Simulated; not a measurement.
# How well the gap of InSe (R3m) can be computed

The study climbs from cheap functionals to G0W0 on InSe (R3m) and then asks what each convergence step is worth.

Program: an electronic-structure code. Level of theory: density functionals, hybrids, G0W0, plane waves, PAW. Results are calculated unless marked as measured.

## (1) Set-up

It takes space group R3m (No. 160, trigonal). Conventional cell: a = 4.000 Å, b = 4.000 Å, c = 24.950 Å, α = 90.00°, β = 90.00°, γ = 120.00°. In has 3 Se at 2.64 Å and 1 In at 2.80 Å nearest. Se has 3 In at 2.64 Å nearest. Nearest to Se lie 3 In at 2.64 Å. Farther neighbours and most contacts between anions are not listed.

The cell and positions come from the Crystallography Open Database and are kept as given unless a step says otherwise. The default PAW set here is soft_2. Its files were made with PBE.

## (2) r2SCAN bands

Levels along a band path, at the cheap level, show where the edges lie and whether the meshes to come will hold them.

This step: DFT, r2SCAN, plane waves, PAW.

input.yaml

```yaml
crystal:
  lattice:
    - [2.0, 1.1547005384, 8.3166666667]
    - [-2.0, 1.1547005384, 8.3166666667]
    - [0.0, -2.3094010768, 8.3166666667]
  atoms:
    - { symbol: In, position: [0.0, 0.0, 0.0] }
    - { symbol: In, position: [0.1122, 0.1122, 0.1122] }
    - { symbol: Se, position: [0.6155, 0.6155, 0.6155] }
    - { symbol: Se, position: [0.83, 0.83, 0.83] }
kpoints:
  mp_grid: { grid: [6, 6, 6] }
  band_path:
    path:
      - [[0.0, 0.0, 0.0], [-0.5, -0.5, -0.5], [-0.5, -0.17951802, -0.82048198]]
      - [[-0.17951802, 0.17951802, -0.5], [0.0, 0.0, -0.5], [0.0, 0.0, 0.0], [0.0, 0.33975901, -0.33975901]]
      - [[-0.33975901, 0.0, -0.66024099], [-0.5, 0.0, -0.5], [0.0, 0.0, 0.0]]
    npoints: 10
hamiltonian:
  xc: r2scan
scf:
  occupations: { method: fermi_dirac, width: 0.02 }
  n_extra_bands: 5
output:
  eigenvalues: true
  forces: true
  stress: true
  write_density: true
  write_potential: true
  elf: true
  volumetric_format: npy
```

Command:

```
> dft run input.yaml --threads 3 --pin off --max-ram 92160MiB --backend cuda --events-out ev --progress --plain --runs-dir out --devices 1 --max-vram 13GiB
```

Numbers of over 12 decimals in the logs are rounded to 6 here.

Output:

```text
basis.fft_grid_basis auto: the FFT boxes are laid along the combinations [[1, -1, 0], [0, 1, 0], [0, -1, 1]] of the cell's own vectors, 4.000, 8.631 and 4.000 Å long. The dense box has 30×64×30 points. Along the cell's own vectors, as sized, it would have 64×64×64, 4.55 times as many. Of the 6 symmetry operations that the crystal satisfies within crystal.symmetry.tolerance (time reversal apart; of a slab, those that  [...]
scf.n_extra_bands = 5 over 29 filled bands (N_el = 58.0): the run solves 34 bands
GPUs: using 1 of 1 available (devices: 1).
Engine: dft, x86_64-unknown-linux-gnu
Pseudopotentials: kind: paw
Pseudopotential: In, paw, valence charge 13, recommended cutoff 500 eV (meta_gga), In.paw
Pseudopotential: Se, paw, valence charge 16, recommended cutoff 500 eV (meta_gga), Se.paw
Functional definition: r2SCAN
  parameter k0 = 0.174
  parameter k1 = 0.065
  parameter a1 = 4.9479
  exchange = r2scan_x(k0 = k0, k1 = k1, a1 = a1)
  correlation = r2scan_c
device memory: the entry about to start is reckoned to put 2.7 GiB on a device that reports 52.9 GiB free (of which the cap on the GPU budget leaves the run 13.0 GiB)
GPU FFT provider: cuFFT
GPU libraries: cuBLAS 13.8.2, cuFFT 12.4.0, cuSOLVER 12.3.4
Crystal: 4 atoms, lattice volume = 115.239 Å³
Basis set: ecut = 500 eV, 2947 PW (Γ), FFT grids on a1−a2, a2, −a2+a3, exchange–correlation on 120×256×120 points (64 copies of the dense FFT grid, shifted against one another)
Bands: 34, of which v1, the nominal top of the filled ones, is band 29 counted from 1 (28 counted from 0)
Symmetry: 6 space group operations
Space group: R3m (ITA 160), of the structure as read, at distance tolerance 4.9e-5 Å
k-points: 32 of 216 (time reversal used)
Non-local potential: In, projectors of the file, l = 0: 2, l = 1: 2, l = 2: 2, l = 3: 2
Non-local potential: Se, projectors of the file, l = 0: 2, l = 1: 2, l = 2: 3, l = 3: 1
PAW form: soft (Blöchl's): semilocal exchange-correlation on the pseudo side does not see the compensation charge
PAW frozen core: In, regenerated for the run's functional (the file was generated under x = pbe(κ = 0.804, μ = 0.219515), c = pbe(β = 0.066725))
PAW frozen core: Se, regenerated for the run's functional (the file was generated under x = pbe(κ = 0.804, μ = 0.219515), c = pbe(β = 0.066725))
PAW one-centre angular grid: In, 590 points (default); XC on 289 of its mesh's 2783 points in the sphere
PAW one-centre angular grid: Se, 590 points (default); XC on 160 Gauss nodes
Initial density: superposition of atomic densities (neutral atoms: chi_scale 0, normalization atom), corrected by the library's trained network
Initial wavefunctions: pseudopotential atomic-orbital guess
GPU buffer pool allocated for 57600 grid points (all kernels)
GPU transforms: local potential and band sums: pruned to the plane-wave sphere, on 30×64×30
Functional: x = r2scan, c = r2scan; τ floored in thin density (d = 2e-4 eV/Å³)
SCF iter   1: F=—  HF=-22182.562397 eV  |F-HF|=—  |Δ(HF+E_count)|=         —  Δρ=5.93e-3  dr2=3.17e-2  dr2_τ=1.59e-2  ethr=1.77e-3  ⟨swp⟩=7.2  Hψ=4938  notcnv=0
preconditioner: auto → Resta (q_TF=auto, 2.433 Å⁻¹)  ε∞=3.2  [insulator: Δε(μ)=0.797 eV  Ē_g=14.317 eV  σ=0.020 eV  W_gap=1.00  n_scr=30 (ndim 8)  ℏωp=21.3 eV  f_vac=0.076  D(μ)=0.00/eV (n_scr^D=0)  ε∞_Penn≈3.2]
SCF iter   2: F=—  HF=-22182.576352 eV  |F-HF|=—  |Δ(HF+E_count)|=   1.40e-2  Δρ=2.61e-3  dr2=5.61e-3  dr2_τ=2.10e-4  ethr=5.46e-5  ⟨swp⟩=3.2  Hψ=2295  notcnv=0
SCF iter   3: F=—  HF=-22182.576573 eV  |F-HF|=—  |Δ(HF+E_count)|=   2.21e-4  Δρ=6.45e-4  dr2=4.48e-4  dr2_τ=1.55e-5  ethr=9.66e-6  ⟨swp⟩=2.0  Hψ=1854  notcnv=0
SCF iter   4: F=—  HF=-22182.576731 eV  |F-HF|=—  |Δ(HF+E_count)|=   1.58e-4  Δρ=1.92e-4  dr2=4.63e-5  dr2_τ=1.64e-6  ethr=7.73e-7  ⟨swp⟩=2.4  Hψ=1967  notcnv=0
SCF iter   5: F=—  HF=-22182.576765 eV  |F-HF|=—  |Δ(HF+E_count)|=   3.41e-5  Δρ=5.32e-5  dr2=5.22e-6  dr2_τ=1.09e-7  ethr=7.98e-8  ⟨swp⟩=2.2  Hψ=1913  notcnv=0
SCF iter   6: F=—  HF=-22182.576767 eV  |F-HF|=—  |Δ(HF+E_count)|=   1.75e-6  Δρ=1.69e-5  dr2=6.71e-7  dr2_τ=1.33e-8  ethr=9.01e-9  ⟨swp⟩=2.0  Hψ=1312  notcnv=0
SCF iter   7: F=-22182.576767 eV  HF=-22182.576767 eV  |F-HF|=1.94e-8  |Δ(HF+E_count)|=   2.60e-7  Δρ=4.91e-6  dr2=3.70e-8  dr2_τ=2.87e-9  ethr=1.72e-10  ⟨swp⟩=11.0  Hψ=8744  notcnv=0
SCF 1 converged in 7 iterations: F = -22182.576767 eV  dr2 = 3.70e-8
[...]
device memory: the entry about to start is reckoned to put 2.3 GiB on a device that reports 52.6 GiB free (of which the cap on the GPU budget leaves the run 13.0 GiB)
NSCF: frozen V_eff on 73 k-points
SCF converged after 7 iterations
Free energy (F): -22182.576767 eV
Harris-Foulkes:  -22182.576767 eV  (|F-HF|=1.94e-8)
Internal energy: -22182.576767 eV  (E = F + TS)
E sigma→0 (E₀):  -22182.576767 eV
Fermi energy:    7.696299 eV
--- Per-component energies (eV) ---
  E_band       = -944.288149
  E_kinetic    = 723.469298
  E_local      = -7845.919894  (includes V_loc(G=0)·N_el)
  E_nonlocal   = -454.873217
  E_hartree    = 3622.618255
  E_xc         = -598.181300
  E_vxc        = -424.378505  (∫ρ·V_xc dr)
  E_paw        = -12219.653762  (= ΣΔE_a)
  E_vpaw       = -212.945644  (= ΣTr[D̂ρ^β])
  E_aug_tail   = -0.000398  (compensation charges beyond the density's cutoff)
  E_vtau       = 25.126693  (kinetic-family band-sum trace: ∫τ·v_τ [+ j·A + Jᵃ·Aᵃ] dr)
  E_ewald      = -5408.437302
  E_core_change = -1.598449  (= ΣΔE_core)
  E_smearing   = -0.000000  (= −TS)
  E_closure    = 0.000000  (closes the sum)
  Σ components = -22182.576767   (vs F -22182.576767, Δ=0.00e0)
--- Forces (eV/Å), atoms counted from 1 ---
  atom   1  In     0.00000000     0.00000000     0.08785700
  atom   2  In     0.00000000     0.00000000    -0.08420483
  atom   3  Se     0.00000000     0.00000000     0.07421249
  atom   4  Se    -0.00000000    -0.00000000    -0.07787101
  max |Σ_I F_I| component: 6.35e-6 eV/Å
--- Stress (GPa, compression-positive) ---
        1.464270       0.000000       0.000000
        0.000000       1.464270      -0.000000
        0.000000       0.000000       0.849142
  P = ⅓ Tr σ = 1.2592 GPa (12.592 kbar)
--- Band table (eV; the first three rows and the last of 32) ---
  k-point 0: bands = [... 25 lower, 5.8523, 5.8523, 5.9848, 5.9848, 9.3933, 9.8465, 11.9686, 11.9686, ... 1 higher]
  k-point 1: bands = [... 25 lower, 5.3801, 5.5220, 5.7045, 6.1544, 9.7617, 10.3717, 11.3957, 12.1916, ... 1 higher]
  k-point 2: bands = [... 25 lower, 5.0041, 5.1204, 5.1848, 5.9847, 9.0506, 9.6476, 11.3937, 11.9138, ... 1 higher]
  k-point 31: bands = [... 25 lower, 5.7809, 6.0642, 6.0642, 7.2879, 8.1047, 9.8974, 11.8717, 11.8717, ... 1 higher]
```

It took 5.9 s on 1 × NVIDIA H100 80GB HBM3 (shared by 6 runs) with 3 threads of AMD EPYC 7R13 (Zen 3), shared host; peak memory 1.1 GiB.

Numbers from this step:

```yaml
pressure: 1.259 GPa
filled_bands: 29
gap: 0.8167 eV
valence_top_at: T
conduction_bottom_at: T
least_direct_gap: 0.8167 eV
```

The gap is direct, at (-0.500, -0.500, -0.500).

The electronic bands at the labelled points (eV, zero at the top of the highest nominally filled band):

| point | band 26 | band 27 | band 28 | band 29 | band 30 | band 31 | band 32 | band 33 |
| --- | --- | --- | --- | --- | --- | --- | --- | --- |
| Γ | -1.44 | -1.44 | -1.30 | -1.30 | 2.11 | 2.56 | 4.68 | 4.68 |
| halfway | -1.48 | -1.26 | -1.26 | -0.89 | 1.58 | 2.60 | 4.63 | 4.63 |
| T | -1.51 | -1.22 | -1.22 | 0.00 | 0.82 | 2.61 | 4.58 | 4.58 |
| halfway | -3.02 | -2.57 | -2.18 | -0.75 | 2.72 | 2.95 | 4.40 | 4.76 |
| H2 | -3.82 | -2.66 | -2.38 | -1.87 | 1.86 | 2.76 | 3.63 | 4.76 |
| jump to H0 | -3.82 | -2.66 | -2.38 | -1.87 | 1.86 | 2.76 | 3.63 | 4.76 |
| halfway | -3.48 | -3.08 | -2.25 | -1.63 | 2.11 | 2.63 | 3.67 | 4.69 |
| L | -2.52 | -2.50 | -2.34 | -1.76 | 1.41 | 2.30 | 4.00 | 4.36 |
| halfway | -2.08 | -2.04 | -1.85 | -1.10 | 2.29 | 2.50 | 4.40 | 4.65 |
| Γ | -1.44 | -1.44 | -1.30 | -1.30 | 2.11 | 2.56 | 4.68 | 4.68 |
| halfway | -2.51 | -2.51 | -1.86 | -1.07 | 2.46 | 2.76 | 3.84 | 4.92 |
| S0 | -3.84 | -2.71 | -2.36 | -1.83 | 1.92 | 2.66 | 3.68 | 4.73 |
| jump to S2 | -3.84 | -2.71 | -2.36 | -1.83 | 1.92 | 2.66 | 3.68 | 4.73 |
| halfway | -3.01 | -2.75 | -2.60 | -1.69 | 1.91 | 2.32 | 3.99 | 4.53 |
| F | -2.80 | -2.67 | -2.14 | -1.59 | 1.42 | 2.26 | 3.64 | 3.90 |
| halfway | -2.24 | -2.13 | -1.75 | -0.86 | 2.11 | 2.50 | 4.47 | 4.76 |
| Γ | -1.44 | -1.44 | -1.30 | -1.30 | 2.11 | 2.56 | 4.68 | 4.68 |

ELF in the ac plane of the conventional cell at fractional y = 0.000, with atoms of In and Se within 0.2 Å of it. It is the smooth field of the valence electrons, not physical close to the nuclei.

Ten even steps from '0' (0.01) to '9' (0.78), each cell a mean:
```
12333211123322
44554200135554
00232333332210
22235788864222
00124566653100
00001222221000
00136889875200
00124455543200
00012333332100
00013444432100
00122222222100
00135778765200
00014678753100
98752100013678
57998511269986
78885322246887
22222333332222
00013455532100
66543222224556
56997421368985
89996300147999
43211233321233
11136788875211
11223566643211
```
Columns run along a (4.0 Å), rows up along c (25.0 Å), edges of the conventional cell, whose origin can differ from the input's. Atoms in or near the plane, at fractional coordinates: In at (0.00, 0.00), In at (0.00, 0.89), Se at (0.00, 0.38), Se at (0.00, 0.17).

Valence density in the ac plane of the conventional cell at fractional y = 0.000, with atoms of In and Se within 0.2 Å of it. It is the smooth field of the valence electrons, not physical close to the nuclei.

Ten steps, logarithmic in the rise over the least value, from '_' (0 e/Å³) to '@' (21 e/Å³), each cell a mean:
```
**++==::..__________..::==**
--::::..______________..::::
%%##++::..________....--**##
==--::................::--==
____________......__________
____________________________
________............________
________....::::....________
____________......__________
____________________________
__________..........________
________....::::::....______
____________......__________
::....________________....::
@@%%++::..________..::--**@@
++==--::..............::--++
____________......__________
____________________________
............................
@@##==::....____....::--**%%
##++--::..__________..::==**
____________________________
________..............______
##**==::..............--++##
```
Columns run along a (4.0 Å), rows up along c (25.0 Å), edges of the conventional cell, whose origin can differ from the input's. Atoms in or near the plane, at fractional coordinates: In at (0.00, 0.00), In at (0.00, 0.89), Se at (0.00, 0.38), Se at (0.00, 0.17).

## (3) LDA

Another semilocal functional, at almost no cost, to see the spread among them.

This step: DFT, LDA, plane waves, PAW.

input.yaml, the sections that differ from step 2:

```yaml
kpoints:
  mp_grid: { grid: [6, 6, 6] }
  band_path:
    path:
      - [0.0, 0.0, 0.0]
      - [-0.5, -0.5, -0.5]
      - [-0.5, -0.17951802, -0.82048198]
      - [-0.17951802, 0.17951802, -0.5]
      - [0.0, 0.0, -0.5]
      - [0.0, 0.33975901, -0.33975901]
      - [-0.33975901, 0.0, -0.66024099]
      - [-0.5, 0.0, -0.5]
    npoints: 1
hamiltonian:
  xc: lda
scf:
  occupations: { method: fixed }
  n_extra_bands: 5
# crystal, output: as in step 2
```

Output:

```text
[...]
GPUs: using 1 of 1 available (devices: 1).
[...]
GPU FFT provider: cuFFT
GPU libraries: cuBLAS 13.8.2, cuFFT 12.4.0, cuSOLVER 12.3.4
Crystal: 4 atoms, lattice volume = 115.239 Å³
Basis set: ecut = 420 eV, 2283 PW (Γ), FFT grids on a1−a2, a2, −a2+a3
Bands: 34, of which v1, the nominal top of the filled ones, is band 29 counted from 1 (28 counted from 0)
[...]
k-point 0: bands = [... 25 lower, 5.8351, 5.8351, 5.9684, 5.9684, 8.8138, 9.0905, 11.4484, 11.4484, ... 1 higher]
  k-point 1: bands = [... 25 lower, 5.3484, 5.5051, 5.6900, 6.0684, 9.1866, 9.7670, 10.7602, 11.5807, ... 1 higher]
  k-point 2: bands = [... 25 lower, 4.9942, 5.0690, 5.1767, 5.9091, 8.5442, 9.0764, 10.7983, 11.3136, ... 1 higher]
  k-point 31: bands = [... 25 lower, 5.7645, 6.0475, 6.0475, 7.1879, 7.3634, 9.1792, 11.3485, 11.3485, ... 1 higher]
[key lines of the parts left out:]
SCF converged after 7 iterations
Free energy (F): -21682.726992 eV
Fermi energy:    7.187946 eV
P = ⅓ Tr σ = -1.4208 GPa (-14.208 kbar)
```

Run time: 8.3 s. Hardware: 1 × NVIDIA H100 80GB HBM3 (shared by 6 runs) with 3 threads; peak memory 0.99 GiB; 5.8 s of CPU time.

Numbers from this step:

| Item | Value |
| --- | --- |
| pressure | -1.421 GPa |
| gap | 0.1755 eV |
| valence top at | T |
| conduction bottom at | T |
| least direct gap | 0.1755 eV |

The gap stands −0.64 eV against r2SCAN.

## (4) r2SCAN+SOC

The many-body steps leave out spin-orbit coupling, so its effect is taken from a two-component run, with twice the bands.

This step: DFT, r2SCAN with spin-orbit coupling, plane waves, PAW.

Changes to input.yaml since step 3:

```diff
@@ -24,6 +24,9 @@
 hamiltonian:
-  xc: lda
+  xc: r2scan
 scf:
-  occupations: { method: fixed }
-  n_extra_bands: 5
+  occupations: { method: fermi_dirac, width: 0.02 }
+  n_extra_bands: 10
+magnetization:
+  noncollinear: true
+  spin_orbit: true
 output:
@@ -32,5 +35 @@
   stress: true
-  write_density: true
-  write_potential: true
-  elf: true
-  volumetric_format: npy
```

Output:

```text
[...]
GPUs: using 1 of 1 available (devices: 1).
[...]
non-collinear run that drives no moment, with spin-orbit: no starting moment large enough to seed its density (crystal.atoms[].spin), no starting occupations that ask for one, no magnetisation constraint and no magnetic field, so the semilocal B_xc is pinned to zero
[...]
k-point 0: bands = [... 54 lower, 5.9864, 5.9864, 6.1234, 6.1234, 9.3922, 9.3922, 9.8327, 9.8327, ... 6 higher]
  k-point 1: bands = [... 54 lower, 5.7161, 5.7238, 6.1723, 6.1778, 9.7568, 9.7632, 10.3505, 10.3606, ... 6 higher]
  k-point 2: bands = [... 54 lower, 5.2388, 5.2423, 5.9851, 5.9999, 9.0380, 9.0553, 9.6374, 9.6578, ... 6 higher]
  k-point 31: bands = [... 54 lower, 6.2020, 6.2020, 7.3119, 7.3119, 8.1073, 8.1073, 9.8857, 9.8857, ... 6 higher]
[key lines of the parts left out:]
SCF converged after 10 iterations
Magnetization: |M| = 0.0000 μB,  M = (+0.0000, +0.0000, +0.0000) μB
Free energy (F): -22156.768093 eV
Fermi energy:    7.709585 eV
P = ⅓ Tr σ = 1.2197 GPa (12.197 kbar)
```

Wall time 8.8 s (1 × NVIDIA H100 80GB HBM3 (shared by 6 runs) with 3 threads); peak memory 1.2 GiB; 11 s of CPU time.

Numbers from this step:

```
pressure             : 1.220 GPa
gap                  : 0.7954 eV
valence top at       : T
conduction bottom at : T
least direct gap     : 0.7954 eV
```

The gap stands −0.02 eV against r2SCAN.

## (5) HSE06

HSE06 mixes in a quarter of exact exchange at short range. Exchange couples all pairs of k points, which makes a full band path dear, so levels are read on the mesh and at chosen points.

This step: DFT, HSE06, plane waves, PAW.

Changes to input.yaml since step 4:

```diff
@@ -11,3 +11,3 @@
 kpoints:
-  mp_grid: { grid: [6, 6, 6] }
+  mp_grid: { grid: [4, 4, 4] }
   band_path:
@@ -24,12 +24,7 @@
 hamiltonian:
-  xc: r2scan
+  xc: hse06
 scf:
-  occupations: { method: fermi_dirac, width: 0.02 }
-  n_extra_bands: 10
-magnetization:
-  noncollinear: true
-  spin_orbit: true
+  occupations: { method: fixed }
+  n_extra_bands: 5
 output:
   eigenvalues: true
-  forces: true
-  stress: true
```

Output:

```text
[...]
GPUs: using 1 of 1 available (devices: 1).
[...]
davidson cushion auto → on  (no smearing: the cushion is to keep the highest requested band from converging to the state above it; pin scf.eigensolver.cushion to override)
[...]
GPU FFT provider: cuFFT
GPU libraries: cuBLAS 13.8.2, cuFFT 12.4.0, cuSOLVER 12.3.4
Crystal: 4 atoms, lattice volume = 115.239 Å³
Basis set: ecut = 420 eV, 2283 PW (Γ), FFT grids on a1−a3, a2−a3, a3
[...]
Fermi energy:    7.110872 eV
[...]
--- Band table (eV; the first three rows and the last of 13) ---
  k-point 0: bands = [... 25 lower, 5.5915, 5.5915, 5.7322, 5.7322, 9.6143, 9.9575, 12.2841, 12.2841, ... 1 higher]
  k-point 1: bands = [... 25 lower, 4.8948, 4.9458, 5.1510, 5.9652, 9.7572, 10.0498, 11.8735, 12.1754, ... 1 higher]
  k-point 2: bands = [... 25 lower, 4.4247, 4.4540, 4.6320, 5.2777, 8.8218, 9.8311, 11.4823, 11.8395, ... 1 higher]
  k-point 12: bands = [... 25 lower, 5.5162, 5.8157, 5.8157, 7.1109, 8.2397, 10.0496, 12.1769, 12.1769, ... 1 higher]
[key lines of the parts left out:]
Free energy (F): -22146.846251 eV
```

Run time: 27 s. Hardware: 1 × NVIDIA H100 80GB HBM3 (shared by 6 runs) with 3 threads; peak memory 1.6 GiB; 40 s of CPU time.

This step gave:

| Property | Result |
| --- | --- |
| gap | 1.129 eV |
| valence top at | T |
| conduction bottom at | T |
| least direct gap | 1.129 eV |

The gap stands +0.31 eV against r2SCAN.

## (6) PBE0

PBE0 keeps its quarter of exact exchange at all distances, which suits crystals with ε∞ near 4 best.

This step: DFT, PBE0, plane waves, PAW.

Changes to input.yaml since step 5:

```diff
@@ -24,3 +24,3 @@
 hamiltonian:
-  xc: hse06
+  xc: pbe0
 scf:
```

Output:

```text
[...]
GPUs: using 1 of 1 available (devices: 1).
[...]
GPU FFT provider: cuFFT
GPU libraries: cuBLAS 13.8.2, cuFFT 12.4.0, cuSOLVER 12.3.4
Crystal: 4 atoms, lattice volume = 115.239 Å³
Basis set: ecut = 420 eV, 2283 PW (Γ), FFT grids on a1−a3, a2−a3, a3
Bands: 34, of which v1, the nominal top of the filled ones, is band 29 counted from 1 (28 counted from 0)
Symmetry: 6 space group operations
[...]
k-points: 13 of 64 (time reversal used)
[...]
Fermi energy:    6.796112 eV
[...]
--- Band table (eV; the first three rows and the last of 13) ---
  k-point 0: bands = [... 25 lower, 5.2294, 5.2294, 5.3711, 5.3711, 9.9525, 10.2839, 12.6464, 12.6464, ... 1 higher]
  k-point 1: bands = [... 25 lower, 4.5237, 4.5759, 4.7845, 5.6092, 10.0814, 10.3923, 12.2211, 12.5341, ... 1 higher]
  k-point 2: bands = [... 25 lower, 4.0389, 4.0761, 4.2558, 4.9144, 9.1335, 10.1761, 11.8310, 12.1914, ... 1 higher]
  k-point 12: bands = [... 25 lower, 5.1519, 5.4576, 5.4576, 6.7961, 8.5165, 10.3839, 12.5346, 12.5346, ... 1 higher]
[key lines of the parts left out:]
Free energy (F): -22145.312371 eV
```

It took 25 s on 1 × NVIDIA H100 80GB HBM3 (shared by 6 runs) with 3 threads; peak memory 1.6 GiB.

This step gave:

- gap: 1.720 eV
- valence top at: T
- conduction bottom at: T
- least direct gap: 1.720 eV

The gap stands +0.90 eV against r2SCAN.

(Continued in part 2 of 3.)

[Paths, hosts, dates, memory and timing lines, banners, echoed tables and standing remarks are left out of the program output.]

[Logs are printed without paths, hosts, clocks, repeated set-up lines and the standing remarks that a program may print on its own settings, such as how far it seeks lower states.]

[Runs of the session that timed out or met a known fault of the program may be left out.]

[Cells called generated may have been cut or substituted from an entry of the Crystallography Open Database or the Materials Project.]

[Hosts, paths, dates, database ids (printed as entryN), source tags and the programs' standing remarks are cut or masked in the printed files.]
